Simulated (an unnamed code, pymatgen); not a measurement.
# An unknown phase: cell and symmetry from its lines

Radiation: Co Kα (mean) X-rays, λ = 1.79026 Å. One phase. It contains Cd and Mo.

Simulated with pymatgen: kinematic powder X-ray diffraction, neutral independent atoms without anomalous dispersion, Lorentz-polarisation factor of an unpolarised beam without monochromator; isotropic B of 0.8 Å² (Cd) and 0.84 Å² (Mo). Listed are lines of intensity 0.1 or more between 10° and 140°.

| 2θ (°) | I |
| --- | --- |
| 23.545 | 12.2 |
| 38.923 | 23.2 |
| 45.994 | 100.0 |
| 48.165 | 45.1 |
| 56.222 | 6.8 |
| 61.789 | 2.4 |
| 70.490 | 7.2 |
| 75.480 | 27.4 |
| 83.572 | 24.5 |
| 88.355 | 1.6 |
| 96.319 | 3.3 |
| 101.146 | 10.9 |
| 102.772 | 16.6 |
| 109.394 | 1.7 |
| 114.540 | 1.2 |
| 123.648 | 6.4 |
| 129.593 | 35.7 |

**Task.** Index the lines, give the cell and say what the absences tell of the space group.

Take 1/d² = (2 sin θ/λ)² for each line. The values are whole multiples N of one number, 0.017317 Å⁻², so the metric is cubic with N = h² + k² + l².

```
 2θ (°)  1/d² (Å⁻²)   N       hkl  a = d√N (Å)
 23.545     0.05195   3       111       7.5991
 38.923     0.13854   8       220       7.5991
 45.994     0.19049  11       311       7.5990
 48.165     0.20781  12       222       7.5991
 56.222     0.27708  16       400       7.5990
 61.789     0.32903  19       331       7.5990
 70.490     0.41561  24       422       7.5991
 75.480     0.46757  27  511, 333       7.5991
 83.572     0.55416  32       440       7.5990
 88.355     0.60611  35       531       7.5991
 96.319     0.69270  40       620       7.5990
101.146     0.74465  43       533       7.5990
102.772     0.76197  44       622       7.5990
109.394     0.83123  48       444       7.5991
114.540     0.88319  51  711, 551       7.5990
123.648     0.96978  56       642       7.5990
129.593     1.02172  59  731, 553       7.5990
```

Cell: a = 7.5990 Å; volume 438.8 Å³.

All indices obey h, k, l all odd or all even, so the lattice is face-centred (F). Further conditions: 0kl: k+l=4n (conditions on zones mark glide planes, those on rows screw axes). Absences alone leave Fd-3 and Fd-3m; intensities must choose among them.

The lines alone don't give the cell's content. In the model, 8 formula units of Cd2Mo fill the cell, 18.3 Å³ a site, density 9.71 g/cm³.

The structure behind the pattern is Cd2Mo in Fd-3m (no. 227, origin choice 1):

| site | atom | x | y | z |
| --- | --- | --- | --- | --- |
| 16c | Cd | 3/8 | 1/8 | 3/8 |
| 8b | Mo | 1/4 | 3/4 | 1/4 |

A made-up structure: cell and coordinates come from a r2SCAN relaxation of a made-up starting structure.

Wall times of the underlying runs (Cd2Mo), all on 4 threads of Intel Xeon Platinum 8581C at 2.30GHz (Emerald Rapids), shared host:

| program | run | level | atoms | k-mesh | cutoff | wall time |
| --- | --- | --- | --- | --- | --- | --- |
| pymatgen | X-ray powder pattern | – | – | – | – | 0.99 s |
| unnamed code | cell relaxation | r2SCAN | 6 | 6×6×6 | 500 eV | 13 s |

[Logs are printed without paths, hosts, clocks, repeated set-up lines and the standing remarks that a program may print on its own settings, such as how far it seeks lower states.]

[A formula made up here can match a known compound.]
